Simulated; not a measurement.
# Al/BaSnO3/FeCo: conductance against the thickness of the layer, part 3 of 6

How fast does the current through Al/BaSnO3/FeCo fall with each added layer? The lower electrode is Al fcc(001) sqrt2 x sqrt2, the upper one FeCo B2(001) sqrt2 x sqrt2; the barrier is BaSnO3 perovskite(001) (SnO2 and BaO faces). In the first transport cell, after relaxation, the nearest pair of electrode and barrier is Al–O at 1.86 Å, along the normal, at the lower face and Co–O at 2.91 Å, along the normal, at the upper one. A cell of one octahedron a layer forbids their tilts. All share a net of side 4.19 Å, which strains the lower electrode by +3.7 %, the upper one by +4.3 % and the barrier by +0.0 %, against typed lattice constants near PBE's. The first steps treat the bulk electrodes alone.

PBE DFT, plane waves, PAW files (the session's first sound run).

So far. Step 4 (Relaxing the interfaces): The largest force component on a free atom ends at 0.032 eV/Å. The work functions of the outer faces are 4.25 and 3.96 eV.

## Step 5: The open system: T(E)

This step: PBE DFT, plane waves, PAW files; ballistic transmission by layer matching between semi-infinite leads.

System of this step: Al/BaSnO3/FeCo. The cell holds 58 atoms: 22 Al, 6 O, 2 Sn, 2 Ba, 14 Co and 12 Fe. Its edges and angles: a = 4.190 Å, b = 4.190 Å, c = 61.078 Å, α = 90.0°, β = 90.0°, γ = 90.0°. Regions: left electrode, 22 atoms (22 Al); barrier, 10 atoms (6 O, 2 Sn and 2 Ba); right electrode, 26 atoms (14 Co and 12 Fe). Vacuum lies along c.

The relaxed core is set between ideal electrode layers (this cell holds 4 atomic planes between the electrodes; where that differs from the relaxed slab, whole periods were copied in or cut out without a new relaxation), which the solver continues as semi-infinite leads. A wide energy window on a coarse mesh (8×8) shows where the Fermi level lies against the barrier's bands; the projected density of states shows how far the metals' states reach in.

File input.yaml:

```yaml
crystal:
  lattice:
    - [4.19, 0.0, 0.0]
    - [0.0, 4.19, 0.0]
    - [0.0, 0.0, 61.0781602291]
  atoms:
    - { symbol: Al, position: [0.0, 0.0, 0.1146072503] }
    - { symbol: Al, position: [0.5, 0.5, 0.1146072503] }
    - { symbol: Al, position: [0.5, 0.0, 0.1467702879] }
    - { symbol: Al, position: [0.0, 0.5, 0.1467702879] }
    - { symbol: Al, position: [0.0, 0.0, 0.1789333254] }
    - { symbol: Al, position: [0.5, 0.5, 0.1789333254] }
    - { symbol: Al, position: [0.5, 0.0, 0.2110963629] }
    - { symbol: Al, position: [0.0, 0.5, 0.2110963629] }
    - { symbol: Al, position: [0.0, 0.0, 0.2432594004] }
    - { symbol: Al, position: [0.5, 0.5, 0.2432594004] }
    - { symbol: Al, position: [0.5, 0.0, 0.2754224379] }
    - { symbol: Al, position: [0.0, 0.5, 0.2754224379] }
    - { symbol: Al, position: [0.0, 0.0, 0.3075854755] }
    - { symbol: Al, position: [0.5, 0.5, 0.3075854755] }
    - { symbol: Al, position: [0.5, 0.0, 0.339748513] }
    - { symbol: Al, position: [0.0, 0.5, 0.339748513] }
    - { symbol: Al, position: [0.0, 0.0, 0.3719115505] }
    - { symbol: Al, position: [0.5, 0.5, 0.3719115505] }
    - { symbol: Al, position: [0.5, 0.0, 0.404074588] }
    - { symbol: Al, position: [0.0, 0.5, 0.404074588] }
    - { symbol: Al, position: [0.0, 0.0, 0.4345650734] }
    - { symbol: Al, position: [0.5, 0.5, 0.4345650734] }
    - { symbol: O, position: [0.0, 0.0, 0.4650235035] }
    - { symbol: O, position: [0.5, 0.5, 0.4650235035] }
    - { symbol: Sn, position: [0.0, 0.5, 0.4698970461] }
    - { symbol: O, position: [0.0, 0.5, 0.5030914351] }
    - { symbol: Ba, position: [0.5, 0.0, 0.506056837] }
    - { symbol: O, position: [0.0, 0.0, 0.5364404663] }
    - { symbol: O, position: [0.5, 0.5, 0.5364404663] }
    - { symbol: Sn, position: [0.0, 0.5, 0.5395265198] }
    - { symbol: O, position: [0.0, 0.5, 0.5725529497] }
    - { symbol: Ba, position: [0.5, 0.0, 0.5736283508] }
    - { symbol: Co, position: [0.0, 0.5, 0.6201699271], spin: 1.7 }
    - { symbol: Co, position: [0.5, 0.0, 0.6226576803], spin: 1.7 }
    - { symbol: Fe, position: [0.5, 0.5, 0.6399547865], spin: 2.4 }
    - { symbol: Fe, position: [0.0, 0.0, 0.6399547865], spin: 2.4 }
    - { symbol: Co, position: [0.0, 0.5, 0.6622673286], spin: 1.7 }
    - { symbol: Co, position: [0.5, 0.0, 0.6622673286], spin: 1.7 }
    - { symbol: Fe, position: [0.5, 0.5, 0.6845798707], spin: 2.4 }
    - { symbol: Fe, position: [0.0, 0.0, 0.6845798707], spin: 2.4 }
    - { symbol: Co, position: [0.0, 0.5, 0.7068924128], spin: 1.7 }
    - { symbol: Co, position: [0.5, 0.0, 0.7068924128], spin: 1.7 }
    - { symbol: Fe, position: [0.5, 0.5, 0.7292049549], spin: 2.4 }
    - { symbol: Fe, position: [0.0, 0.0, 0.7292049549], spin: 2.4 }
    - { symbol: Co, position: [0.0, 0.5, 0.751517497], spin: 1.7 }
    - { symbol: Co, position: [0.5, 0.0, 0.751517497], spin: 1.7 }
    - { symbol: Fe, position: [0.5, 0.5, 0.7738300391], spin: 2.4 }
    - { symbol: Fe, position: [0.0, 0.0, 0.7738300391], spin: 2.4 }
    - { symbol: Co, position: [0.0, 0.5, 0.7961425812], spin: 1.7 }
    - { symbol: Co, position: [0.5, 0.0, 0.7961425812], spin: 1.7 }
    - { symbol: Fe, position: [0.5, 0.5, 0.8184551233], spin: 2.4 }
    - { symbol: Fe, position: [0.0, 0.0, 0.8184551233], spin: 2.4 }
    - { symbol: Co, position: [0.0, 0.5, 0.8407676654], spin: 1.7 }
    - { symbol: Co, position: [0.5, 0.0, 0.8407676654], spin: 1.7 }
    - { symbol: Fe, position: [0.5, 0.5, 0.8630802075], spin: 2.4 }
    - { symbol: Fe, position: [0.0, 0.0, 0.8630802075], spin: 2.4 }
    - { symbol: Co, position: [0.0, 0.5, 0.8853927497], spin: 1.7 }
    - { symbol: Co, position: [0.5, 0.0, 0.8853927497], spin: 1.7 }
magnetization:
  spin_polarized: true
kpoints:
  mp_grid: { grid: [6, 6, 1] }
scf:
  occupations: { method: fermi_dirac, width: 0.1 }
  max_iter: 150
hamiltonian:
  xc: pbe
output:
  transmission:
    kmesh: [8, 8]
    e_range: [-2, 3]
    de: 0.1
    leads: [[8, 10], [44, 48]]
  dos: { projected: true, e_range: [-6, 5], de: 0.05 }
  write_potential: true
  write_density: true
  volumetric_format: npy
  elf: true
```

Command:

```bash
$ dft run input.yaml --threads 8 --pin off --max-ram 40960MiB --backend cuda --events-out ev --progress --plain --runs-dir out
```

Numbers of over 12 decimals in the logs are rounded to 6 here.

What it wrote:

```text
[...]
Crystal: 58 atoms, lattice volume = 1072.294 Å³
Basis set: ecut = 420 eV, 20729 PW (Γ)
Bands: 380, of which v1, the nominal top of the filled ones, is band 290 counted from 1 (289 counted from 0)
Symmetry: 8 space group operations
[...]
k-points: 10 of 36
[...]
Starting moments: Σ|m| = 52.6 μB on 26 of 58 sites
[...]
SCF iter   1: F=—  HF=-164708.658351 eV  |F-HF|=—  |Δ(HF+E_count)|=         —  Δρ=5.90e-2 (↑3.66e-2 ↓5.90e-2)  dr2=4.90e2  dr2_m=1.25e1  M=58.585 μB ∫|m|=59.309 μB  β_m=0.30  ethr=3.10e-3  ⟨swp⟩=8.3  Hψ=35301  notcnv=0  defer=277
[...]
SCF iter   5: F=—  HF=-164709.603754 eV  |F-HF|=—  |Δ(HF+E_count)|=   8.55e-1  Δρ=5.00e-3 (↑5.00e-3 ↓3.54e-3)  dr2=6.51e-1  dr2_m=1.12e-1  M=58.044 μB ∫|m|=61.347 μB  β_m=0.42  ethr=3.10e-3  ⟨swp⟩=2.0  Hψ=11235  notcnv=0  defer=549
[...]
SCF 1 converged in 17 iterations: F = -164709.822280 eV  dr2 = 8.80e-8
[...]
SCF converged after 17 iterations
[...]
--- Transmission ---
  basis      : 149 plane waves across, 50 finite elements along
  points     : 15, standing for a mesh of 8 x 8
  on the GPU : 15 up, 15 down of these points
  energies   : 51 from -2.000000 to 3.000000 eV about the Fermi level, 0.100000 eV apart; the leads are filled to 0.000000 eV, and channels, transmission and decay are at 0.000000 eV
  crystal 0  : Al2, at the sites [8, 10], period 1.9645 Å, over 19.64 Å; its Hamiltonian steps by up to 27.9 meV: too much for a lead, lay more layers or, if its atoms are ordered, name the step of that order
    offset         : up to 0.0000 Å between an atom of the period and one for which it stands
    channels       : 3.484375e0 up, 3.484375e0 down
    conductance    : none, the energies end too early or step too widely for 300 K: set another output.transmission.e_range or a lower de, or, where they end at an eighth of basis.ecutwfc, a higher one
  crystal 1  : Co2Fe2, at the sites [44, 48], period 2.7256 Å, over 16.35 Å; its Hamiltonian steps by up to 13.7 meV
[...]
channels       : 2.109375e0 up, 2.109375e0 down
[...]
slowest decay  : 0.1441 /Å at (0.2500, 0.1250)
  junction   : crystal 0 to crystal 1, 16.54 to 45.22 Å
    transmission   : 1.404639e-2 up, 3.937147e-2 down
[...]
```

Wall time 52 s (1 × NVIDIA GB200 with 8 threads of Arm Neoverse V2, shared host); peak memory 5.8 GiB.

This step gave:

| Property | Result |
| --- | --- |
| free energy | -164709.8223 eV |
| Fermi energy | 8.497 eV |
| total moment | 57.69 μB |
| absolute moment | 61.47 μB |
| level to which the leads are filled | 0 eV from the Fermi level |
| transmission at the Fermi level, spin up | 0.01405 |
| transmission at the Fermi level, spin down | 0.03937 |
| potential step in the lower lead | 27.9 meV |
| potential step in the upper lead | 13.7 meV |

Each spin. Table of transmission, zone mean by energy, zero at the Fermi level:

```csv
energy (eV),"transmission, up","transmission, down"
-2.00,0.0118,7.3e-4
-1.80,0.00814,9.1e-4
-1.70,0.00686,6.6e-4
-1.50,0.00677,6.0e-4
-1.30,0.00478,0.00115
-1.10,0.00525,0.00102
-1.00,0.00450,0.00202
-0.80,0.00169,0.00129
-0.60,0.0145,6.3e-4
-0.40,0.0184,3.0e-4
-0.30,0.0133,3.5e-4
-0.10,0.00531,1.4e-4
0.00,0.0140,0.0394
0.10,0.0570,0.0209
0.20,0.0769,0.00332
0.40,0.119,0.187
0.60,0.135,0.193
0.80,0.123,0.218
0.90,0.115,0.137
1.10,0.168,0.200
1.20,0.176,0.149
1.30,0.176,0.0760
1.40,0.161,0.174
1.60,0.134,0.0886
1.80,0.174,0.133
2.00,0.120,0.0391
2.10,0.102,0.0233
2.30,0.132,0.0391
2.50,0.169,0.107
2.60,0.242,0.232
2.70,0.204,0.253
2.80,0.189,0.273
3.00,0.320,0.415
```

Each spin. Table of open channels, zone mean by energy, zero at the Fermi level:

```csv
energy (eV),"lower lead, up","upper lead, up","lower lead, down","upper lead, down"
-2.00,3.25,6.17,3.25,3.66
-1.80,3.31,5.84,3.31,4.83
-1.50,3.25,5.69,3.25,5.52
-1.20,3.38,4.47,3.38,4.52
-1.00,3.06,4.38,3.06,3.48
-0.80,3,2.94,3,2.08
-0.50,3.27,2.23,3.27,1.41
-0.20,3.58,2.22,3.58,1.02
0.00,3.48,2.11,3.48,2.11
0.20,3.36,2.48,3.36,4.02
0.50,3.73,2.30,3.73,5.67
0.80,3.83,2.67,3.83,5.61
1.00,3.70,2.67,3.70,5.06
1.20,3.70,2.61,3.70,4.14
1.50,4.08,2.55,4.08,4.58
1.80,4.20,2.61,4.20,1.75
2.00,4.14,2.61,4.14,1.66
2.20,4.08,2.67,4.08,1.97
2.50,4.58,2.42,4.58,2.09
2.80,4.58,2.30,4.58,2.48
3.00,4.77,2.30,4.77,2.42
```

Transmission over k1 and k2. At 0.0000 eV from the Fermi level, spin up.

log10 of the mean of each cell. Values, 8 rows by 8 columns:
```
-3.0 -2.8 -2.1 -4.2 -4.2 -4.2 -2.1 -2.8
-4.0 -2.1 -3.7 -2.9 -2.3 -2.9 -3.7 -2.1
-5.4 -4.2 -2.9 -2.0 -0.9 -2.0 -2.9 -4.2
-6.1 -4.2 -2.3 -0.9 -0.7 -0.9 -2.3 -4.2
-5.4 -4.2 -2.9 -2.0 -0.9 -2.0 -2.9 -4.2
-4.0 -2.1 -3.7 -2.9 -2.3 -2.9 -3.7 -2.1
-3.0 -2.8 -2.1 -4.2 -4.2 -4.2 -2.1 -2.8
-2.6 -3.0 -4.0 -5.4 -6.1 -5.4 -4.0 -3.0
```
Columns: k1 (b1) from -0.5 to 0.375; rows upwards: k2 (b2) from -0.5 to 0.375.

Transmission over k1 and k2. At 0.0000 eV from the Fermi level, spin dn; zeros and values more than six decades under the largest are shown at that floor.

log10 of the mean of each cell; the least values stand at a floor. Values, 8 rows by 8 columns:
```
-3.3 -4.2 -3.7 -4.7 -4.1 -4.7 -3.7 -4.2
-4.8 -3.7 -6.2 -6.2 -5.7 -6.2 -6.2 -3.7
-5.3 -4.7 -6.2 -0.2 -5.2 -0.2 -6.2 -4.7
-6.2 -4.1 -5.7 -5.2 -5.4 -5.2 -5.7 -4.1
-5.3 -4.7 -6.2 -0.2 -5.2 -0.2 -6.2 -4.7
-4.8 -3.7 -6.2 -6.2 -5.7 -6.2 -6.2 -3.7
-3.3 -4.2 -3.7 -4.7 -4.1 -4.7 -3.7 -4.2
-2.4 -3.3 -4.8 -5.3 -6.2 -5.3 -4.8 -3.3
```
Columns: k1 (b1) from -0.5 to 0.375; rows upwards: k2 (b2) from -0.5 to 0.375.

Projected DOS an atom over height of the atomic layer and energy from the Fermi level. Layers: Al2 Al2 Al2 Al2 Al2 Al2 Al2 Al2 Al2 Al2 Al2 SnO2 BaO SnO2 BaO Co2 Fe2 Co2 Fe2 Co2 Fe2 Co2 Fe2 Co2 Fe2 Co2 Fe2 Co2; projections on atoms miss part of the total, and the computed bands can run out at the top of the range; a column is the mean of 2 neighbouring layers, the last of those left over.

Ten even steps from '0' (0.01 states/eV) to '9' (3.36 states/eV), each cell a mean:
```
11111100000000
11111000000000
11111100000000
11111000000000
11111000000000
11111100000000
11111000211112
11111001444444
11111001444455
11111001223322
10000002211114
11111003322224
11101004665557
11111004899999
00000004556656
11111015443344
01110033455544
10000141444443
00101131322221
01001100222221
00000110011110
00000100000000
```
Columns: height of the atomic layer (Å) from 7.98 to 53.4 (not evenly spaced); rows upwards: energy from the Fermi level (eV) from -6 to 5.

At the Fermi level the transmission is 0.014 (up) and 0.039 (down), as a zone mean for one spin on this coarse mesh. At the Fermi level the layers of this cell's barrier hold from 0.017 to 0.14 states an eV and atom. In the worse lead the potential repeats within 28 meV, which the program flags as too much for a lead, so G carries that doubt.

[end of part 3 of 6]

[Logs are printed without paths, hosts, clocks, repeated set-up lines and the standing remarks that a program may print on its own settings, such as how far it seeks lower states.]

[Hosts, paths, dates, database ids (printed as entryN), source tags and the programs' standing remarks are cut or masked in the printed files.]
